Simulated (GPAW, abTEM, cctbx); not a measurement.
# MgNi3C: the scripts behind a bonding study

Short scripts, each with its output. The structure was built from the perovskite structure type, with a starting volume within about 10 % of a database entry's, and then relaxed; it need not be the stable form.

## Step 1: Relax the structure

```text
cell
1.0
     3.908351525    0.000000000    0.000000000
     0.000000000    3.908351525    0.000000000
     0.000000000    0.000000000    3.908351525
Mg C Ni
1 1 3
Direct
0.000000000 0.000000000 0.000000000
0.500000000 0.500000000 0.500000000
0.000000000 0.500000000 0.500000000
0.500000000 0.000000000 0.500000000
0.500000000 0.500000000 0.000000000
```

```python
from ase.constraints import FixSymmetry
from ase.filters import FrechetCellFilter
from ase.io import read, write
from ase.optimize import BFGS
from ase.parallel import parprint
from gpaw import GPAW, PW, FermiDirac

atoms = read("start.vasp")
atoms.set_initial_magnetic_moments([0, 0, 1.5, 1.5, 1.5])
atoms.set_constraint(FixSymmetry(atoms))
atoms.calc = GPAW(mode=PW(670), xc="PBE", kpts={"size": (5, 5, 5), "gamma": True},
                 occupations=FermiDirac(0.1), maxiter=120, symmetry={"tolerance": 1e-5}, txt="relax.txt")
BFGS(FrechetCellFilter(atoms), maxstep=0.15).run(fmax=0.03, steps=40)
parprint("cell  %.4f %.4f %.4f  %.2f %.2f %.2f" % tuple(atoms.cell.cellpar()))
parprint("volume %.3f A^3, largest force %.3f eV/A, largest stress %.2f GPa" % (atoms.get_volume(), abs(atoms.get_forces()).max(), 160.218 * abs(atoms.get_stress()).max()))
atoms.set_constraint()
write("relaxed.vasp", atoms, direct=True)
```

```console
$ OMP_NUM_THREADS=1 mpirun -n 4 gpaw python run.py > gpaw.log
```

```text
      Step        Energy          fmax
BFGS:    0      -33.215981        0.669398
BFGS:    1      -33.234185        0.609423
BFGS:    2      -33.314306        0.065627
BFGS:    3      -33.315321        0.002456
cell  3.8330 3.8330 3.8330  90.00 90.00 90.00
volume 56.316 A^3, largest force 0.000 eV/A, largest stress 0.03 GPa
```

Time: 48 s on 4 cores of Arm Neoverse V1 (shared host), peak memory 0.88 GiB.

## Step 2: Build the all-electron density and subtract free atoms

```text
cell
1.0
     3.833039470    0.000000000    0.000000000
     0.000000000    3.833039470    0.000000000
     0.000000000    0.000000000    3.833039470
Ni Mg C
3 1 1
Direct
0.000000000 0.500000000 0.500000000
0.500000000 0.000000000 0.500000000
0.500000000 0.500000000 0.000000000
0.000000000 0.000000000 0.000000000
0.500000000 0.500000000 0.500000000
```

```python
import numpy as np
from ase.io import read
from ase.units import Bohr
from gpaw import GPAW, PW, FermiDirac
from gpaw.calculator import GPAW as OldGPAW
from gpaw.mpi import serial_comm, world
from scipy.special import erfc
from scipy.spatial import cKDTree

atoms = read("cell.vasp")
atoms.set_initial_magnetic_moments([1.5, 1.5, 1.5, 0, 0])
atoms.calc = GPAW(mode=PW(550), xc="PBE", kpts={"size": (6, 6, 6), "gamma": True},
                 occupations=FermiDirac(0.1), maxiter=120, symmetry={"tolerance": 1e-5}, txt="scf.txt")
atoms.get_potential_energy()
rho = atoms.calc.get_all_electron_density(gridrefinement=2)
moments = atoms.get_magnetic_moments() if atoms.calc.get_number_of_spins() == 2 else np.zeros(len(atoms))
total = atoms.get_magnetic_moment() if moments.any() else 0.0
if world.rank == 0:
    free = OldGPAW(mode=PW(550), xc="PBE", txt=None, communicator=serial_comm)
    neutral = atoms.copy()
    neutral.set_initial_magnetic_moments(None)
    free.initialize(neutral)
    free.set_positions(neutral)
    drho = rho - free.get_all_electron_density(gridrefinement=2)
    # GPAW starts from confined atoms: exchange their smooth part for that of the datasets' free atoms
    h = np.stack(np.meshgrid(*[np.fft.fftfreq(n, 1 / n) for n in drho.shape], indexing="ij"), -1)
    gabs = np.linalg.norm(h @ atoms.cell.reciprocal(), axis=-1)
    tails = np.fft.fftn(free.get_pseudo_density(gridrefinement=2))
    g, form, v0 = np.linspace(0, gabs.max(), 1500), {}, 0
    for e in set(atoms.symbols):
        idx = atoms.symbols.search(e)
        d = free.setups[idx[0]].data
        r, w = d.rgd.r_g * Bohr, d.rgd.r_g**2 * d.rgd.dr_g
        j0 = np.sinc(2 * g[:, None] * r)
        smooth = sum(f * p**2 for f, p in zip(d.f_j, d.phit_jg)) + np.sqrt(4 * np.pi) * d.nct_g
        full = sum(f * p**2 for f, p in zip(d.f_j, d.phi_jg)) + np.sqrt(4 * np.pi) * d.nc_g
        phase = sum(np.exp(-2j * np.pi * h @ s) for s in atoms.get_scaled_positions()[idx])
        tails -= np.interp(gabs, g, j0 @ (smooth * w)) * phase * drho.size / atoms.get_volume()
        form[e] = j0 @ (full * w)
        v0 += 2 * np.pi / 3 * 14.3996 * (full * w * r**2).sum() * len(idx)  # V A^3
    tails *= 0.5 * erfc((gabs - 1.8) / 0.25)  # the tails differ at long wavelengths alone
    drho += np.fft.ifftn(tails).real  # crystal minus superposed spherical free atoms
    np.save("drho.npy", drho)
    dv = atoms.get_volume() / drho.size
    print("grid", drho.shape, " electrons %.3f" % (rho.sum() * dv), " moved by bonding %.3f e" % (abs(drho).sum() * dv / 2))
    pts = np.indices(drho.shape).reshape(3, -1).T / drho.shape @ atoms.cell
    shifts = (np.indices((3, 3, 3)).reshape(3, -1).T - 1) @ atoms.cell
    images = (atoms.positions[None] + shifts[:, None]).reshape(-1, 3)
    dist, idx = cKDTree(images).query(pts, k=4)
    out = drho.ravel()[dist[:, 0] > 0.5]
    print("deformation density beyond 0.5 A of the nuclei: max %.3f, min %.3f e/A^3" % (out.max(), out.min()))
    tie = dist < dist[:, :1] + 1e-4
    q = -np.bincount((idx % len(atoms))[tie], (drho.ravel()[:, None] / tie.sum(1, keepdims=True) * tie)[tie], len(atoms)) * dv
    print("atom        x       y       z   Voronoi charge  moment")
    for a, s, c, m in zip(atoms, atoms.get_scaled_positions(), q, moments):
        print("%-2s%-3d %7.4f %7.4f %7.4f %10.3f %10.2f" % (a.symbol, a.index + 1, *s, c, m))
    np.savez("free.npz", g=g, **form)
    print("mean inner potential of superposed free atoms %.3f V" % (v0 / atoms.get_volume()))
    print("total magnetic moment %.3f muB" % total)
```

```console
$ OMP_NUM_THREADS=1 mpirun -n 4 gpaw python run.py > gpaw.log
```

```text
grid (42, 42, 42)  electrons 102.000  moved by bonding 0.709 e
deformation density beyond 0.5 A of the nuclei: max 0.206, min -0.191 e/A^3
atom        x       y       z   Voronoi charge  moment
Ni1    0.0000  0.5000  0.5000     -0.022       0.00
Ni2    0.5000  0.0000  0.5000     -0.022       0.00
Ni3    0.5000  0.5000  0.0000     -0.022       0.00
Mg4    0.0000  0.0000  0.0000      0.329      -0.00
C 5    0.5000  0.5000  0.5000     -0.262       0.00
mean inner potential of superposed free atoms 22.461 V
total magnetic moment 0.001 muB
```

Time: 26 s.

## Step 3: Fourier-transform the difference

```python
from cctbx import adptbx, crystal, miller, xray
from cctbx.eltbx import tiny_pse
import numpy as np

cs = crystal.symmetry(unit_cell=(3.833, 3.833, 3.833, 90, 90, 90), space_group_symbol='Hall: -P 4 2 3')  # Pm-3m
atoms = [  # label, site, U (iso, or U11 U22 U33 U12 U13 U23 in A^2), occupancy
    ("Ni1", (0, 0.5, 0.5), 0.0000, 1),
    ("Mg1", (0, 0, 0), 0.0000, 1),
    ("C1", (0.5, 0.5, 0.5), 0.0000, 1),
]
xs = xray.structure(crystal_symmetry=cs)
for label, site, u, occ in atoms:
    u = adptbx.u_cif_as_u_star(cs.unit_cell(), u) if isinstance(u, tuple) else u
    xs.add_scatterer(xray.scatterer(label, site=site, u=u, occupancy=occ))
xs.scattering_type_registry(table="wk1995")
drho = np.load("drho.npy")
T = np.array([[1, 0, 0], [0, 1, 0], [0, 0, 1]])  # conventional axes in terms of the primitive ones
dF = np.fft.ifftn(drho) * 56.31575  # electrons a conventional cell, indexed by primitive hkl
ms = miller.build_set(cs, anomalous_flag=False, d_min=0.9).sort("resolution")
iam = ms.structure_factors_from_scatterers(xs, algorithm="direct").f_calc()
p1 = xs.expand_to_p1()
z = np.array([tiny_pse.table(sc.scattering_type).atomic_number() for sc in p1.scatterers()])
x = np.array(p1.sites_frac())
free = np.load("free.npz")
print("static structure factors of the conventional cell: F in electrons, V (Mott-Bethe) in volts")
print("   h  k  l      d  |F| table  |F| free   |F| DFT   change   |V| free  |V| DFT  change %")
for h, d, table in list(zip(ms.indices(), ms.d_spacings().data(), iam.data()))[:16]:
    df = dF[tuple(np.rint(np.linalg.solve(T, h)).astype(int))]
    phase = np.exp(2j * np.pi * x @ h)
    f = sum(np.interp(1 / d, free["g"], free[sc.scattering_type]) * p for sc, p in zip(p1.scatterers(), phase))
    fz = (z * phase).sum()
    c = 14.3996 * d * d / (np.pi * cs.unit_cell().volume())
    v0, v1 = abs(fz - f) * c, abs(fz - f - df) * c
    print("%4d%3d%3d %7.4f %9.3f %9.3f %9.3f %8.3f %9.3f %8.3f %8s" % (h + (d, abs(table), abs(f), abs(f + df), abs(f + df) - abs(f), v0, v1, "%.1f" % (100 * (v1 / v0 - 1)) if v0 > 0.02 else "-")))
```

```console
$ python run.py
```

```text
static structure factors of the conventional cell: F in electrons, V (Mott-Bethe) in volts
   h  k  l      d  |F| table  |F| free   |F| DFT   change   |V| free  |V| DFT  change %
   0  1  0  3.8330    19.465    19.433    19.832    0.399     3.069    2.592    -15.5
   0  1  1  2.7103     9.970     9.914     9.952    0.038     0.052    0.029    -44.0
   1  1  1  2.2130    68.872    68.521    68.514   -0.007     8.562    8.565      0.0
   0  2  0  1.9165    70.847    70.460    70.623    0.163     9.429    9.380     -0.5
   0  2  1  1.7142    13.991    13.908    13.978    0.070     1.935    1.918     -0.9
   1  2  1  1.5648     8.499     8.417     8.342   -0.075     0.315    0.330      4.8
   0  2  2  1.3552    58.131    57.916    57.978    0.062     6.590    6.580     -0.1
   1  2  2  1.2777    11.500    11.485    11.511    0.026     1.397    1.394     -0.2
   0  3  0  1.2777    11.500    11.485    11.251   -0.234     1.397    1.428      2.2
   0  3  1  1.2121     7.267     7.246     7.366    0.120     0.329    0.315     -4.4
   1  3  1  1.1557    47.933    47.816    47.880    0.064     4.586    4.579     -0.2
   2  2  2  1.1065    49.802    49.726    49.734    0.008     5.209    5.208     -0.0
   0  3  2  1.0631    10.057    10.069     9.933   -0.136     1.097    1.110      1.1
   1  3  2  1.0244     6.374     6.378     6.409    0.031     0.309    0.307     -0.8
   0  4  0  0.9582    43.860    43.856    43.852   -0.004     4.346    4.346      0.0
   2  3  2  0.9296     9.106     9.122     9.046   -0.076     0.906    0.911      0.6
```

Time: 0.27 s on 1 core of Arm Neoverse V1 (shared host), peak memory 0.07 GiB.

## Step 4: Rock the beam across one reflection

```python
import abtem
import numpy as np
from ase.build import make_supercell
from ase.io import read

abtem.config.set({"dask.lazy": False, "fft": "fftw", "diagnostics.progress_bar": False})
M = [[0, -1, 0], [1, 0, 0], [0, 0, 1]]  # rows: x, y and beam direction in the primitive cell's axes
unit = make_supercell(read("cell.vasp"), M)
unit.set_cell(list(unit.cell.lengths()) + [90, 90, 90], scale_atoms=True)
unit.positions[:, 2] += 0.9583  # keeps atomic planes off the slice boundaries
unit.wrap()
slab = unit * (1, 1, 184)
print(slab.get_chemical_formula(), "| box %.2f x %.2f x %.2f A" % tuple(slab.cell.lengths()))

# change of the potential by bonding, from the DFT deformation density (Poisson's equation term by term)
drho = np.load("drho.npy")
prim = read("cell.vasp")
h = np.stack(np.meshgrid(*[np.fft.fftfreq(n, 1 / n) for n in drho.shape], indexing="ij"), -1).reshape(-1, 3).astype(int)
g2 = ((h @ prim.cell.reciprocal()) ** 2).sum(1)
keep = (g2 > 0) & (g2 < 2.5**2)
shape = (86, 86, 22)
vg = np.zeros(shape, complex)
hm = h[keep] @ np.array(M).T
move = np.exp(-2j * np.pi * hm[:, 2] * (0.9583 / unit.cell[2, 2] - 0.5 / shape[2]))  # the same shift, sampled at mid-points
vg[tuple(hm.T % np.array(shape)[:, None])] = -14.3996 / np.pi * (np.fft.fftn(drho).ravel() / drho.size)[keep] / g2[keep] * move
dV = np.fft.ifftn(vg).real * vg.size
dV = dV.reshape(86, 86, 2, 11).mean(3) * unit.cell[2, 2] / 2  # V A, projected in each slice
dV = np.tile(dV.transpose(2, 0, 1), (184, 1, 1))


def build(atoms):
    p = abtem.Potential(atoms, gpts=(86, 86), slice_thickness=[slab.cell[2, 2] / 368] * 368,
                        parametrization="lobato", projection="infinite", exit_planes=92).build()
    p.array[:] += BONDING * dV
    return p


def potentials():
    yield build(slab)  # atoms at rest


for label, BONDING in (("IAM", 0.0), ("DFT", 1.0)):
    print("=====", label)
    potential = build(slab)
    print("grid", potential.gpts, "slices", potential.num_slices)
    thickness = potential.exit_thicknesses
    h = np.array(M) @ np.linalg.solve(np.array([[1, 0, 0], [0, 1, 0], [0, 0, 1]]), [1, 0, 0])
    ix, iy = round(h[0]) * 1, round(h[1]) * 1
    gxy = h[:2] / unit.cell.lengths()[:2]
    along = gxy / np.hypot(*gxy)
    across = np.array([-along[1], along[0]])
    bragg = 500 * abtem.PlaneWave(energy=200000).wavelength * np.hypot(*gxy)
    print("Bragg angle %.3f mrad; beam tilted 55 mrad off the zone axis across the row" % bragg)
    print("dark-field intensity of 1 0 0 against tilt along the row, in Bragg angles")
    print("  t (A)" + "".join("%8.2f" % s for s in [0.2, 0.4, 0.6, 0.8, 1.0, 1.2, 1.4, 1.6, 1.8, 2.0, 2.2, 2.4, 2.6]))
    rows = []
    row = [(n * ix, n * iy) for n in range(-8, 9)]
    for s in [0.2, 0.4, 0.6, 0.8, 1.0, 1.2, 1.4, 1.6, 1.8, 2.0, 2.2, 2.4, 2.6]:
        tilt = -s * bragg * along + 55 * across
        dp = abtem.PlaneWave(energy=200000, tilt=tuple(tilt)).multislice(potential).diffraction_patterns(max_angle="valid").array
        rows.append(dp[:, dp.shape[1] // 2 + ix, dp.shape[2] // 2 + iy])
        if s == 1.0:
            cx, cy = dp.shape[1] // 2, dp.shape[2] // 2
            share = sum(dp[:, cx + i, cy + j] for i, j in row if abs(i) < cx and abs(j) < cy) / dp.sum(axis=(1, 2))
            total = dp.sum(axis=(1, 2))
    for t, a in list(zip(thickness, np.array(rows).T))[1:]:
        print("%7.1f" % t + "".join("%8.4f" % v for v in a))
    print("at the Bragg tilt, share in the row:", share[1:].round(3).tolist(), "total:", total[1:].round(3).tolist())
```

```console
$ python run.py
```

```text
C184Mg184Ni552 | box 3.83 x 3.83 x 705.28 A
===== IAM
grid (86, 86) slices 368
Bragg angle 3.271 mrad; beam tilted 55 mrad off the zone axis across the row
dark-field intensity of 1 0 0 against tilt along the row, in Bragg angles
  t (A)    0.20    0.40    0.60    0.80    1.00    1.20    1.40    1.60    1.80    2.00    2.20    2.40    2.60
  176.3  0.1875  0.2092  0.2224  0.2294  0.2314  0.2293  0.2222  0.2091  0.1874  0.1584  0.1272  0.0948  0.0653
  352.6  0.2409  0.2591  0.2345  0.1811  0.1574  0.1807  0.2339  0.2583  0.2406  0.2108  0.1950  0.1542  0.1026
  529.0  0.1209  0.2101  0.1699  0.0407  0.0592  0.0404  0.1705  0.2094  0.1201  0.0754  0.0755  0.0932  0.0515
  705.3  0.0044  0.0149  0.1299  0.1011  0.0069  0.1008  0.1301  0.0150  0.0043  0.0061  0.0034  0.0064  0.0346
at the Bragg tilt, share in the row: [0.7080000042915344, 0.47600001096725464, 0.453000009059906, 0.22599999606609344] total: [0.9869999885559082, 0.9549999833106995, 0.925000011920929, 0.9179999828338623]
===== DFT
grid (86, 86) slices 368
Bragg angle 3.271 mrad; beam tilted 55 mrad off the zone axis across the row
dark-field intensity of 1 0 0 against tilt along the row, in Bragg angles
  t (A)    0.20    0.40    0.60    0.80    1.00    1.20    1.40    1.60    1.80    2.00    2.20    2.40    2.60
  176.3  0.1461  0.1618  0.1710  0.1759  0.1773  0.1758  0.1709  0.1617  0.1460  0.1248  0.1019  0.0778  0.0553
  352.6  0.2283  0.2457  0.2251  0.1824  0.1637  0.1819  0.2245  0.2449  0.2280  0.1961  0.1748  0.1337  0.0877
  529.0  0.1626  0.2513  0.1876  0.0588  0.0915  0.0584  0.1880  0.2504  0.1618  0.1103  0.1110  0.1234  0.0609
  705.3  0.0327  0.0561  0.1694  0.0516  0.0006  0.0516  0.1697  0.0559  0.0323  0.0188  0.0137  0.0248  0.0450
at the Bragg tilt, share in the row: [0.7059999704360962, 0.4569999873638153, 0.45399999618530273, 0.2280000001192093] total: [0.9869999885559082, 0.9549999833106995, 0.9229999780654907, 0.9169999957084656]
```

Time: 19 s.

[Outputs are excerpts: Python notices, other lines and further rows are left out; steps that failed or that the build refused (PBEsol, TPSS) are not shown.]

[Logs are printed without paths, hosts, clocks, repeated set-up lines and the standing remarks that a program may print on its own settings, such as how far it seeks lower states.]
